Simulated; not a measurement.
# SiC/HfB2: a contact from a semiconductor to a metal, part 2 of 5

Is SiC/HfB2 a contact for electrons or for holes? The semiconductor is SiC zinc blende(111), undoped, with its far face capped by hydrogen, and the metal is HfB2 AlB2(0001), in direct contact. After relaxation the nearest pair at the metal is B–Si at 2.68 Å, at a slant, too long for a bond. The common net has a side of 3.097 Å, which strains the semiconductor by +0.0 % and the metal by -1.7 %, against typed lattice constants near PBE's. The first steps treat the bulk crystals alone.

PBE DFT, plane waves, PAW files (the session's first sound run).

So far. Step 2 (Layer spacing of the electrode, 6 atoms, electrode SiC …): Little changed from the start: no atom moved by 0.005 Å and no cell edge by 0.1 %.

### 4. Relaxing the interfaces

System of this step: SiC/HfB2. The cell holds 21 atoms: 6 C, 6 Si, 6 B, 2 Hf and 1 H. Its edges and angles: a = 3.097 Å, b = 3.097 Å, c = 37.462 Å, α = 90.0°, β = 90.0°, γ = 120.0°. Vacuum lies along c.

The bonds at the contact set its dipole, and with it the barrier heights, so the interface is relaxed first in a short slab. The dipole correction removes the field between the unlike outer faces.

Contents of input.yaml:

```yaml
crystal:
  lattice:
    - [3.097, 0.0, 0.0]
    - [-1.5485, 2.6820806755, 0.0]
    - [0.0, 0.0, 37.4621111386]
  atoms:
    - { symbol: C, position: [0.0, 0.0, 0.2135490969] }
    - { symbol: Si, position: [0.33333333, 0.66666667, 0.2304252625] }
    - { symbol: C, position: [0.33333333, 0.66666667, 0.2810537593] }
    - { symbol: Si, position: [0.66666667, 0.33333333, 0.2979299249] }
    - { symbol: C, position: [0.66666667, 0.33333333, 0.3485584217] }
    - { symbol: Si, position: [0.0, 0.0, 0.3654345873] }
    - { symbol: C, position: [0.0, 0.0, 0.4166863706] }
    - { symbol: Si, position: [0.33333333, 0.66666667, 0.4335625362] }
    - { symbol: C, position: [0.33333333, 0.66666667, 0.484191033] }
    - { symbol: Si, position: [0.66666667, 0.33333333, 0.5010671986] }
    - { symbol: C, position: [0.66666667, 0.33333333, 0.5516956955] }
    - { symbol: Si, position: [0.0, 0.0, 0.5685718611] }
    - { symbol: B, position: [0.33333333, 0.66666667, 0.5979348619] }
    - { symbol: B, position: [0.66666667, 0.33333333, 0.5979348619] }
    - { symbol: Hf, position: [0.0, 0.0, 0.6450638722] }
    - { symbol: B, position: [0.33333333, 0.66666667, 0.6921928825] }
    - { symbol: B, position: [0.66666667, 0.33333333, 0.6921928825] }
    - { symbol: Hf, position: [0.0, 0.0, 0.7393218928] }
    - { symbol: B, position: [0.33333333, 0.66666667, 0.7864509031] }
    - { symbol: B, position: [0.66666667, 0.33333333, 0.7864509031] }
    - { symbol: H, position: [0.0, 0.0, 0.184186096] }
kpoints:
  mp_grid: { grid: [8, 8, 1] }
scf:
  occupations: { method: fermi_dirac, width: 0.1 }
  max_iter: 150
hamiltonian:
  xc: pbe
efield:
  axis: 3
  dipole_correction: true
relax:
  f_tol: 0.04
  max_steps: 60
output:
  forces: true
```

Started as:

```bash
$ dft run input.yaml --threads 4 --pin off --max-ram 16384MiB --backend cpu --events-out ev --progress --plain --runs-dir out
```

Numbers of over 12 decimals in the logs are rounded to 6 here.

Output:

```text
[...]
Crystal: 21 atoms, lattice volume = 311.175 Å³
Basis set: ecut = 420 eV, 6065 PW (Γ), exchange–correlation on 48×48×512 points (8 copies of the dense FFT grid, shifted against one another)
Bands: 81, of which v1, the nominal top of the filled ones, is band 60 counted from 1 (59 counted from 0)
Symmetry: 6 space group operations
[...]
k-points: 10 of 64 (time reversal used)
[...]
SCF iter   1: F=—  HF=-37716.817052 eV  |F-HF|=—  |Δ(HF+E_count)|=         —  Δρ=6.16e-3  dr2=2.93e0  ethr=1.77e-3  p=-0.158 e·Å  D=-9.17e-2 V/Å  ΔV_dip=3.44 eV  dr2_dipole=8.24e-1  V_vac-E_F(+/−)=6.00/2.55 eV  ⟨swp⟩=9.7  Hψ=4784  notcnv=0  defer=46
efield: sawtooth ramp at fractional position 0.9353 (placed from the atoms, in the widest stretch of the axis that holds none; the zero of the levels goes with the place), width 0.1000; the density the first Hamiltonian is built on has a dipole p = -0.158 e·Å; the dipole correction subtracts the counter field D = -9.17e-2 V/Å, which shifts the + side's vacuum level by +3.44 eV against the − side's; the planar-averaged density in the ramp window peaks in size at 1.0e-4 e/Å³
[...]
SCF iter   2: F=—  HF=-37717.661742 eV  |F-HF|=—  |Δ(HF+E_count)|=   8.45e-1  Δρ=1.69e-2  dr2=2.35e1  ethr=1.77e-3  p=-0.005 e·Å  D=-2.73e-3 V/Å  ΔV_dip=0.10 eV  dr2_dipole=7.55e0  V_vac-E_F(+/−)=6.21/6.10 eV  ⟨swp⟩=4.6  Hψ=1365  notcnv=0  defer=93  recentre
[...]
SCF iter  10: F=-37716.684540 eV  HF=-37716.684556 eV  |F-HF|=1.56e-5  |Δ(HF+E_count)|=   1.97e-5  Δρ=3.00e-5  dr2=1.69e-5  ethr=3.36e-8  p=-0.164 e·Å  D=-9.52e-2 V/Å  ΔV_dip=3.57 eV  dr2_dipole=1.23e-6  V_vac-E_F(+/−)=6.23/2.66 eV  ⟨swp⟩=4.0  Hψ=3290  notcnv=0
SCF 1 converged in 10 iterations: F = -37716.684540 eV  dr2 = 1.69e-5
[...]
relax step   1: F+E_penalty+E_count = -37716.68454013 eV  Δ(F+E_penalty+E_count) = +0.000e0 eV  max|allowed force component| = 5.046e0 eV/Å  Δτ_max = 0.0000 Å  (10 SCF iters, dr2 threshold 4.00e-5 eV, accepted)
[...]
SCF iter   1: F=—  HF=-37717.873256 eV  |F-HF|=—  |Δ(HF+E_count)|=         —  Δρ=1.06e-2  dr2=2.79e0  ethr=2.35e-3  p=-0.164 e·Å  D=-9.52e-2 V/Å  ΔV_dip=3.57 eV  dr2_dipole=3.56e-1  V_vac-E_F(+/−)=6.16/2.59 eV  ⟨swp⟩=1.0  Hψ=3218  notcnv=0  defer=67
efield: sawtooth ramp at fractional position 0.9353 (handed on by an earlier solve), width 0.1000; the density the first Hamiltonian is built on has a dipole p = -0.164 e·Å; the dipole correction subtracts the counter field D = -9.52e-2 V/Å, which shifts the + side's vacuum level by +3.57 eV against the − side's; the planar-averaged density in the ramp window peaks in size at 2.5e-6 e/Å³
[...]
SCF iter   2: F=—  HF=-37717.778431 eV  |F-HF|=—  |Δ(HF+E_count)|=   9.48e-2  Δρ=7.62e-3  dr2=8.13e-1  ethr=2.34e-3  p=-0.199 e·Å  D=-1.16e-1 V/Å  ΔV_dip=4.34 eV  dr2_dipole=1.14e-1  V_vac-E_F(+/−)=6.09/1.75 eV  ⟨swp⟩=3.4  Hψ=1526  notcnv=0  defer=72
[...]
SCF iter   8: F=-37717.626056 eV  HF=-37717.626081 eV  |F-HF|=2.52e-5  |Δ(HF+E_count)|=   2.12e-7  Δρ=4.73e-5  dr2=2.75e-5  ethr=8.40e-8  p=-0.164 e·Å  D=-9.53e-2 V/Å  ΔV_dip=3.57 eV  dr2_dipole=3.98e-6  V_vac-E_F(+/−)=6.02/2.45 eV  ⟨swp⟩=3.9  Hψ=3214  notcnv=0
SCF 2 converged in 8 iterations: F = -37717.626056 eV  dr2 = 2.75e-5
relax step   2: F+E_penalty+E_count = -37717.62605597 eV  Δ(F+E_penalty+E_count) = -9.415e-1 eV  max|allowed force component| = 2.338e0 eV/Å  Δτ_max = 0.1699 Å  (8 SCF iters, dr2 threshold 1.00e-4 eV, accepted)
SCF iter   1: F=—  HF=-37718.621100 eV  |F-HF|=—  |Δ(HF+E_count)|=         —  Δρ=1.53e-2  dr2=4.07e0  ethr=3.10e-3  p=-0.164 e·Å  D=-9.53e-2 V/Å  ΔV_dip=3.57 eV  dr2_dipole=6.83e-1  V_vac-E_F(+/−)=6.02/2.45 eV  ⟨swp⟩=4.9  Hψ=2767  notcnv=0  defer=69
[...]
SCF iter   8: F=-37718.249101 eV  HF=-37718.249124 eV  |F-HF|=2.35e-5  |Δ(HF+E_count)|=   1.18e-5  Δρ=6.34e-5  dr2=3.46e-5  ethr=8.40e-8  p=-0.165 e·Å  D=-9.62e-2 V/Å  ΔV_dip=3.60 eV  dr2_dipole=9.37e-9  V_vac-E_F(+/−)=5.99/2.39 eV  ⟨swp⟩=3.8  Hψ=3374  notcnv=0
SCF 3 converged in 8 iterations: F = -37718.249101 eV  dr2 = 3.46e-5
relax step   3: F+E_penalty+E_count = -37718.24910070 eV  Δ(F+E_penalty+E_count) = -6.230e-1 eV  max|allowed force component| = 2.288e0 eV/Å  Δτ_max = 0.1982 Å  (8 SCF iters, dr2 threshold 1.00e-4 eV, accepted)
[...]
relax step   4: F+E_penalty+E_count = -37718.82841835 eV  Δ(F+E_penalty+E_count) = -5.793e-1 eV  max|allowed force component| = 1.911e0 eV/Å  Δτ_max = 0.2000 Å  (12 SCF iters, dr2 threshold 1.00e-4 eV, accepted)
[...]
relax step   5: F+E_penalty+E_count = -37719.35896363 eV  Δ(F+E_penalty+E_count) = -5.305e-1 eV  max|allowed force component| = 8.011e-1 eV/Å  Δτ_max = 0.1942 Å  (8 SCF iters, dr2 threshold 1.00e-4 eV, accepted)
[...]
relax step   6: F+E_penalty+E_count = -37719.50055987 eV  Δ(F+E_penalty+E_count) = -1.416e-1 eV  max|allowed force component| = 8.036e-1 eV/Å  Δτ_max = 0.1927 Å  (13 SCF iters, dr2 threshold 1.00e-4 eV, accepted)
[...]
relax step   7: F+E_penalty+E_count = -37719.52280136 eV  Δ(F+E_penalty+E_count) = -2.224e-2 eV  max|allowed force component| = 1.303e0 eV/Å  Δτ_max = 0.1536 Å  (11 SCF iters, dr2 threshold 1.00e-4 eV, accepted)
[...]
relax step   8: F+E_penalty+E_count = -37719.59781118 eV  Δ(F+E_penalty+E_count) = -7.501e-2 eV  max|allowed force component| = 1.278e-1 eV/Å  Δτ_max = 0.0768 Å  (7 SCF iters, dr2 threshold 1.00e-4 eV, accepted)
[...]
relax step   9: F+E_penalty+E_count = -37719.59974617 eV  Δ(F+E_penalty+E_count) = -1.935e-3 eV  max|allowed force component| = 4.184e-2 eV/Å  Δτ_max = 0.0193 Å  (10 SCF iters, accepted)
SCF iter   1: F=—  HF=-37719.599889 eV  |F-HF|=—  |Δ(HF+E_count)|=         —  Δρ=2.25e-4  dr2=8.45e-4  ethr=1.95e-6  p=-0.148 e·Å  D=-8.59e-2 V/Å  ΔV_dip=3.22 eV  dr2_dipole=7.48e-5  V_vac-E_F(+/−)=6.05/2.83 eV  ⟨swp⟩=2.0  Hψ=1438  notcnv=0  defer=101
[...]
SCF iter   8: F=-37719.599852 eV  HF=-37719.599852 eV  |F-HF|=9.47e-9  |Δ(HF+E_count)|=   1.18e-7  Δρ=3.81e-6  dr2=9.63e-8  ethr=8.40e-11  p=-0.148 e·Å  D=-8.60e-2 V/Å  ΔV_dip=3.22 eV  dr2_dipole=8.03e-10  V_vac-E_F(+/−)=6.05/2.83 eV  ⟨swp⟩=3.9  Hψ=3269  notcnv=0
SCF 10 converged in 8 iterations: F = -37719.599852 eV  dr2 = 9.63e-8
relax step  10: F+E_penalty+E_count = -37719.59985217 eV  Δ(F+E_penalty+E_count) = -1.060e-4 eV  max|allowed force component| = 3.076e-3 eV/Å  Δτ_max = 0.0024 Å  (8 SCF iters, accepted)
SCF converged after 8 iterations
Free energy (F): -37719.599852 eV
[...]
Internal energy: -37719.476102 eV  (E = F + TS)
E sigma→0 (E₀):  -37719.537977 eV
Entropy (-TS):   -0.123750 eV (-5.893 meV/atom)
Fermi energy:    6.997924 eV
Dipole field:    D = -0.085938 V/Å  (p = -0.147784 e·Å, saw-weighted, corrected)
Work function:   Φ+ = 6.0501 eV   Φ− = 2.8307 eV
Levels:          The Fermi level and band energies are counted from a zero that moves with the ramp; work functions are not
[...]
--- Forces (eV/Å), atoms counted from 1 ---
  atom   1  C     -0.00000000     0.00000000    -0.00178407
  atom   2  Si     0.00000000    -0.00000000     0.00097795
  atom   3  C     -0.00000000     0.00000000     0.00022897
  atom   4  Si     0.00000000    -0.00000000    -0.00069039
  atom   5  C     -0.00000000     0.00000000     0.00058056
  atom   6  Si     0.00000000    -0.00000000     0.00000049
  atom   7  C     -0.00000000     0.00000000     0.00025398
  atom   8  Si     0.00000000    -0.00000000     0.00013376
  atom   9  C     -0.00000000     0.00000000     0.00035623
  atom  10  Si     0.00000000    -0.00000000     0.00048524
  atom  11  C     -0.00000000     0.00000000     0.00122331
  atom  12  Si     0.00000000    -0.00000000    -0.00308454
  atom  13  B      0.00000000     0.00000000    -0.00066752
  atom  14  B      0.00000000    -0.00000000     0.00200832
  atom  15  Hf     0.00000000    -0.00000000     0.00125585
  atom  16  B     -0.00000000     0.00000000     0.00045100
  atom  17  B      0.00000000    -0.00000000    -0.00113094
  atom  18  Hf     0.00000000    -0.00000000    -0.00170354
  atom  19  B     -0.00000000     0.00000000    -0.00021822
  atom  20  B      0.00000000    -0.00000000    -0.00030276
  atom  21  H      0.00000000    -0.00000000     0.00143857
  max |Σ_I F_I| component: 1.88e-4 eV/Å
--- Relaxed structure (10 steps of the walk, 10 accepted, 0 SCFs on fresh bases) ---
  F+E_penalty+E_count = -37719.59985217 eV   max|allowed force component| = 3.076e-3 eV/Å
  atoms:
    - { symbol: C, position: [-3.906355865640273e-18, 0, 0.204823] }
    - { symbol: Si, position: [0.333333, 0.666667, 0.220737] }
    - { symbol: C, position: [0.333333, 0.666667, 0.271333] }
    - { symbol: Si, position: [0.666667, 0.333333, 0.288240] }
    - { symbol: C, position: [0.666667, 0.333333, 0.338858] }
    - { symbol: Si, position: [-4.34382412336896e-18, 0, 0.355731] }
    - { symbol: C, position: [-4.620821682327133e-18, 0, 0.406364] }
    - { symbol: Si, position: [0.333333, 0.666667, 0.423211] }
    - { symbol: C, position: [0.333333, 0.666667, 0.473872] }
    - { symbol: Si, position: [0.666667, 0.333333, 0.490701] }
    - { symbol: C, position: [0.666667, 0.333333, 0.541612] }
    - { symbol: Si, position: [-3.759558383095353e-18, 0, 0.560173] }
    - { symbol: B, position: [0.333333, 0.666667, 0.613546] }
    - { symbol: B, position: [0.666667, 0.333333, 0.615697] }
    - { symbol: Hf, position: [7.246777973589195e-18, 0, 0.661252] }
    - { symbol: B, position: [0.333333, 0.666667, 0.708426] }
    - { symbol: B, position: [0.666667, 0.333333, 0.708364] }
    - { symbol: Hf, position: [7.42516393193242e-18, 0, 0.755909] }
    - { symbol: B, position: [0.333333, 0.666667, 0.800151] }
    - { symbol: B, position: [0.666667, 0.333333, 0.800157] }
    - { symbol: H, position: [-3.978867073974121e-18, 0, 0.175298] }
```

Elapsed: 77 s, on 4 threads of Arm Neoverse V2, shared host; peak memory 0.94 GiB; 5 min of CPU time.

Step by step:

| step | energy less that of the first step (eV) | largest force component (eV/Å) |
| --- | --- | --- |
| 1 | 0.0000 | 5.0461 |
| 2 | -0.9415 | 2.3375 |
| 3 | -1.5646 | 2.2885 |
| 4 | -2.1439 | 1.9114 |
| 5 | -2.6744 | 0.8011 |
| 6 | -2.8160 | 0.8036 |
| 7 | -2.8383 | 1.3027 |
| 8 | -2.9133 | 0.1278 |
| 9 | -2.9152 | 0.0418 |
| 10 | -2.9153 | 0.0031 |

Forces are held to the 6 operations that the run works with; a distortion that breaks them can't arise in this run.

The atoms that moved most (Å):

| atom | dx | dy | dz | length |
| --- | --- | --- | --- | --- |
| B14 | 0.000 | 0.000 | 0.665 | 0.665 |
| Hf18 | 0.000 | 0.000 | 0.621 | 0.621 |
| B16 | 0.000 | 0.000 | 0.608 | 0.608 |
| Hf15 | 0.000 | 0.000 | 0.606 | 0.606 |
| B17 | 0.000 | 0.000 | 0.606 | 0.606 |
| B13 | 0.000 | 0.000 | 0.585 | 0.585 |
| B20 | 0.000 | 0.000 | 0.513 | 0.513 |
| B19 | 0.000 | 0.000 | 0.513 | 0.513 |

This step gave:

* free energy: -37719.5999 eV
* Fermi energy: 6.998 eV

The largest force component on a free atom ends at 0.0031 eV/Å. At one or more of this run's solves the program warned of density in the dipole ramp over its bound, where dipole, forces and levels can be off.

(Part 2 of 5 ends here.)

[Logs are printed without paths, hosts, clocks, repeated set-up lines and the standing remarks that a program may print on its own settings, such as how far it seeks lower states.]

[Hosts, paths, dates, database ids (printed as entryN), source tags and the programs' standing remarks are cut or masked in the printed files.]
